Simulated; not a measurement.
# I(V) of Pt(100) / 5.0 Å / 2 layers Ir(100) / 4.5 Å / Pt(100), part 2 of 2

Aim: the current through Pt(100) / 5.0 Å / 2 layers Ir(100) / 4.5 Å / Pt(100) against voltage, with the density solved under bias.

unnamed code; plane-wave DFT, PBE, PAW files; density and current solved under bias between two reservoirs (Landauer), atoms on ideal sites; PAW set soft_1.

So far. Step 2 (With a voltage probe of 25 meV): The biased cycles converged, and the potential of a lead differs from one period to the next by at most 38 meV, within some hundredths of an eV as wanted.

## Step 3: Coherent transport alone

The probe is taken away, which leaves coherent transport: elastic scattering and the film's resonances stay, the loss of phase and energy in the film goes, and states bound in the film are filled by rule, by the side they lie on.

input.yaml reads:

```yaml
crystal:
  lattice:
    - [2.7731313745, 0.0, 0.0]
    - [0.0, 2.7731313745, 0.0]
    - [0.0, 0.0, 72.4014787422]
  atoms:
    - { symbol: Pt, position: [0.0, 0.0, 0.0966831082] }
    - { symbol: Pt, position: [0.5, 0.5, 0.1237668091] }
    - { symbol: Pt, position: [0.0, 0.0, 0.1508505101] }
    - { symbol: Pt, position: [0.5, 0.5, 0.1779342111] }
    - { symbol: Pt, position: [0.0, 0.0, 0.205017912] }
    - { symbol: Pt, position: [0.5, 0.5, 0.232101613] }
    - { symbol: Pt, position: [0.0, 0.0, 0.259185314] }
    - { symbol: Pt, position: [0.5, 0.5, 0.2862690149] }
    - { symbol: Pt, position: [0.0, 0.0, 0.3133527159] }
    - { symbol: Pt, position: [0.5, 0.5, 0.3404364169] }
    - { symbol: Pt, position: [0.0, 0.0, 0.3675201179] }
    - { symbol: Pt, position: [0.5, 0.5, 0.3946038188] }
    - { symbol: Pt, position: [0.0, 0.0, 0.4216875198] }
    - { symbol: Ir, position: [0.5, 0.5, 0.4907468828] }
    - { symbol: Ir, position: [0.0, 0.0, 0.5161590535] }
    - { symbol: Pt, position: [0.0, 0.0, 0.5783124802] }
    - { symbol: Pt, position: [0.5, 0.5, 0.6053961812] }
    - { symbol: Pt, position: [0.0, 0.0, 0.6324798821] }
    - { symbol: Pt, position: [0.5, 0.5, 0.6595635831] }
    - { symbol: Pt, position: [0.0, 0.0, 0.6866472841] }
    - { symbol: Pt, position: [0.5, 0.5, 0.7137309851] }
    - { symbol: Pt, position: [0.0, 0.0, 0.740814686] }
    - { symbol: Pt, position: [0.5, 0.5, 0.767898387] }
    - { symbol: Pt, position: [0.0, 0.0, 0.794982088] }
    - { symbol: Pt, position: [0.5, 0.5, 0.8220657889] }
    - { symbol: Pt, position: [0.0, 0.0, 0.8491494899] }
    - { symbol: Pt, position: [0.5, 0.5, 0.8762331909] }
    - { symbol: Pt, position: [0.0, 0.0, 0.9033168918] }
kpoints:
  mp_grid: { grid: [7, 7, 1] }
hamiltonian:
  xc: pbe
  pseudopotentials: { kind: paw, paw: { folder: soft_1 } }
scf:
  occupations: { method: fermi_dirac, width: 0.1 }
  max_iter: 80
output:
  current_voltage:
    leads: [[5, 7], [20, 22]]
    bias: [0.5]
    kmesh: [14, 14]
    de: 0.036
    electrode_ends: [12, 15]
  write_potential: true
  write_density: true
  volumetric_format: npy
```

The run is started by

```
$ dft run input.yaml --threads 4 --pin off --max-ram 15360MiB --backend cpu --events-out ev --progress --plain --runs-dir out
```

Numbers of over 12 decimals in the logs are rounded to 6 here.

The program printed:

```text
[...]
Crystal: 28 atoms, lattice volume = 556.786 Å³
Basis set: ecut = 420 eV, 11093 PW (Γ)
Bands: 302, of which v1, the nominal top of the filled ones, is band 251 counted from 1 (250 counted from 0)
Symmetry: 8 space group operations
[...]
k-points: 10 of 49
[...]
SCF iter   1: F=—  HF=-349524.551265 eV  |F-HF|=—  |Δ(HF+E_count)|=         —  Δρ=9.80e-2  dr2=1.54e3  ethr=3.10e-3  ⟨swp⟩=6.4  Hψ=11379  notcnv=0  defer=68
[...]
SCF iter  14: F=-349510.205213 eV  HF=-349510.205213 eV  |F-HF|=7.11e-8  |Δ(HF+E_count)|=   1.76e-8  Δρ=2.19e-6  dr2=7.89e-8  ethr=1.99e-11  ⟨swp⟩=12.0  Hψ=11232  notcnv=0
SCF 1 converged in 14 iterations: F = -349510.205213 eV  dr2 = 7.89e-8
[...]
bias +0 V, iteration  1: dr2 2.65e-1 eV, mean Fermi level 16.3885 eV
bias +0 V, iteration  2: dr2 8.64e-3 eV, mean Fermi level 16.3873 eV
bias +0 V, iteration  3: dr2 3.64e-3 eV, mean Fermi level 16.3893 eV
bias +0 V, iteration  4: dr2 6.57e-4 eV, mean Fermi level 16.3893 eV
bias +0 V, iteration  5: dr2 1.27e-4 eV, mean Fermi level 16.3898 eV
bias +0 V, iteration  6: dr2 9.91e-6 eV, mean Fermi level 16.3896 eV
bias +0 V, iteration  7: dr2 3.78e-6 eV, mean Fermi level 16.3895 eV
bias +0 V, iteration  8: dr2 7.99e-7 eV, mean Fermi level 16.3895 eV
bias +0 V, iteration  9: dr2 6.84e-8 eV, mean Fermi level 16.3895 eV
bias +0.5 V, iteration  1: dr2 2.80e3 eV, mean Fermi level 16.4392 eV
bias +0.5 V, iteration  2: dr2 5.28e2 eV, mean Fermi level 16.4064 eV
bias +0.5 V, iteration  3: dr2 5.96e0 eV, mean Fermi level 16.3972 eV
bias +0.5 V, iteration  4: dr2 5.51e-1 eV, mean Fermi level 16.3985 eV
bias +0.5 V, iteration  5: dr2 1.62e-1 eV, mean Fermi level 16.3989 eV
bias +0.5 V, iteration  6: dr2 1.90e-4 eV, mean Fermi level 16.3989 eV
bias +0.5 V, iteration  7: dr2 1.19e-3 eV, mean Fermi level 16.3990 eV
bias +0.5 V, iteration  8: dr2 8.83e-4 eV, mean Fermi level 16.3990 eV
bias +0.5 V, iteration  9: dr2 5.48e-4 eV, mean Fermi level 16.3990 eV
bias +0.5 V, iteration 10: dr2 3.13e-5 eV, mean Fermi level 16.3990 eV
bias +0.5 V, iteration 11: dr2 8.87e-7 eV, mean Fermi level 16.3990 eV
bias +0.5 V, iteration 12: dr2 4.40e-8 eV, mean Fermi level 16.3990 eV
transmission: 195 of 1944 steps passed
transmission: 392 of 1944 steps passed
[...]
transmission: 1944 of 1944 steps passed
[...]
SCF converged after 14 iterations
Free energy (F): -349510.205213 eV
[...]
Internal energy: -349508.605431 eV  (E = F + TS)
E sigma→0 (E₀):  -349509.405322 eV
Entropy (-TS):   -1.599782 eV (-57.135 meV/atom)
Fermi energy:    16.384005 eV
[...]
--- Band table (eV; the first three rows and the last of 10) ---
  k-point 0: bands = [... 247 lower, 15.9375, 16.0065, 16.0069, 16.0556, 16.1183, 16.1266, 16.1708, 16.1712, ... 47 higher]
  k-point 1: bands = [... 247 lower, 15.6634, 15.6905, 15.6912, 15.9277, 15.9285, 15.9877, 16.0495, 16.0548, ... 47 higher]
  k-point 2: bands = [... 247 lower, 15.9036, 15.9049, 15.9945, 16.0549, 16.0895, 16.0901, 16.1764, 16.1776, ... 47 higher]
  k-point 9: bands = [... 247 lower, 16.9993, 17.0149, 17.0164, 17.2413, 17.3422, 17.3430, 17.9479, 18.1998, ... 47 higher]
--- Current–voltage curve ---
[...]
electrodes : end at 30.53 and 41.87 Å
  density    : 309 bands, filled at a thermal energy of 1.000e-1 eV; current at 300 K
[...]
At 0 V the conductance is 5.6739e-6 S, 7.3780e13 S/m².
  At 0.5 V, more electrons lie in bound states, which couple to no lead and are filled by their side, than have moved since 0 V: before a thin film that holds them the field can be low. See output.current_voltage.electrode_ends.
```

It took 8 min on 4 threads of Intel Xeon Platinum 8375C at 2.90GHz (Ice Lake), shared host; peak memory 4.1 GiB.

Numbers from this step:

```yaml
conductance_at_0_v: 7.38e13 S/m²
conductance_at_0_v_per_cell: 0.07323 G₀
current_at_0p5_v: 2.40e-6 A
voltage_drop_at_0p5_v: 0.4956 V
i_v_at_the_lowest_positive_bias_per_cell: 0.06194 G₀
```

Cell area 7.690 Å². The current through one cell, I by bias:

```csv
bias (V),"current through one cell, I (μA)"
0.000,0
0.500,2.40
```

Curves for up to five of the biases; the window between the two Fermi levels is ±V/2. Transmission per spin, zone mean against energy, zero at the mean Fermi level; read off at these points:

```
energy (eV)     0 V    0.5 V
     -0.540       -    0.101
     -0.504       -    0.110
     -0.468       -    0.112
     -0.432       -    0.123
     -0.396       -    0.109
     -0.360       -    0.116
     -0.324       -   0.0891
     -0.288   0.105   0.0690
     -0.252   0.122   0.0788
     -0.216   0.102   0.0867
     -0.180  0.0893   0.0817
     -0.144  0.0727   0.0773
     -0.108  0.0718    0.110
     -0.072  0.0754   0.0670
     -0.036  0.0702   0.0615
      0.000  0.0855   0.0702
      0.036  0.0659   0.0410
      0.072  0.0474   0.0352
      0.108  0.0476   0.0334
      0.144  0.0303   0.0516
      0.180  0.0382   0.0494
      0.216  0.0446   0.0326
      0.252  0.0508   0.0177
      0.288  0.0497   0.0110
      0.324       -  0.00815
      0.360       -  0.00682
      0.396       -  0.00590
      0.432       -  0.00608
      0.468       -  0.00636
      0.504       -  0.00726
      0.540       -  0.00918
```

The open channels of the leads at 0 V, zone mean by energy, zero at the Fermi level:

| energy (eV) | channels left | channels right |
| --- | --- | --- |
| -0.288 | 2.39 | 2.39 |
| -0.252 | 2.53 | 2.53 |
| -0.216 | 2.45 | 2.45 |
| -0.180 | 2.51 | 2.51 |
| -0.144 | 2.51 | 2.51 |
| -0.108 | 2.27 | 2.27 |
| -0.072 | 2.12 | 2.12 |
| -0.036 | 1.95 | 1.95 |
| 0.000 | 1.99 | 1.99 |
| 0.036 | 1.80 | 1.80 |
| 0.072 | 1.54 | 1.54 |
| 0.108 | 1.31 | 1.31 |
| 0.144 | 1.33 | 1.33 |
| 0.180 | 1.23 | 1.23 |
| 0.216 | 1.23 | 1.21 |
| 0.252 | 1.15 | 1.15 |
| 0.288 | 1.17 | 1.17 |

The Hartree potential energy less that at 0 V, planar mean, 0.5 V by z:

| z (Å) | Hartree potential energy less that at 0 V, planar mean, 0.5 V (eV) |
| --- | --- |
| 0.0 | 0.0113 |
| 2.5 | 0.124 |
| 5.0 | 0.234 |
| 7.5 | 0.259 |
| 10.0 | 0.260 |
| 12.5 | 0.259 |
| 15.0 | 0.259 |
| 17.5 | 0.258 |
| 20.0 | 0.256 |
| 22.5 | 0.258 |
| 25.0 | 0.257 |
| 27.5 | 0.257 |
| 30.0 | 0.254 |
| 32.5 | 0.148 |
| 35.0 | -0.102 |
| 37.5 | -0.110 |
| 40.0 | -0.192 |
| 42.5 | -0.237 |
| 45.0 | -0.238 |
| 47.5 | -0.239 |
| 50.0 | -0.239 |
| 52.5 | -0.238 |
| 55.0 | -0.239 |
| 57.5 | -0.240 |
| 60.0 | -0.240 |
| 62.5 | -0.240 |
| 65.0 | -0.240 |
| 67.5 | -0.208 |
| 70.0 | -0.0975 |

The conductance at 0 V is 7.4e13 S/m², 1.8 % under the 7.5e13 S/m² of the last finished run.

## Step 4: Summary of results

```yaml
conductance_at_0_v_with_the_probe: 7.5e13 S/m²
current_density_at_0p5_v_with_the_probe: 3.01e13 A/m²
voltage_drop_at_0p5_v_with_the_probe: 0.495 V
```

With the voltage probe the junction passes 3.0e13 A/m² at 0.5 V and has a conductance of 7.5e13 S/m² at 0 V. With 0.075 G0 per surface cell the junction lies between tunnelling and contact. 99.1 % of the bias falls between the cuts in the two leads at 0.5 V, the rest at the reservoirs. On every other k-point the current with the probe differs by up to 52 % (at 0.5 V), so these currents give the order of magnitude alone. On every other k-point the current without the probe differs by up to 57 % (at 0.5 V), so these currents give the order of magnitude alone. With the voltage probe the current at 0.5 V is 0.965 times that of coherent transport alone, a difference no larger than the currents' own change on the half mesh. Spin-orbit coupling is left out, which matters for Ir and Pt. Ir(100) is stretched by 2.1 % in plane to fit Pt(100), at its own atomic volume.

[Logs are printed without paths, hosts, clocks, repeated set-up lines and the standing remarks that a program may print on its own settings, such as how far it seeks lower states.]

[Hosts, paths, dates, database ids (printed as entryN), source tags and the programs' standing remarks are cut or masked in the printed files.]
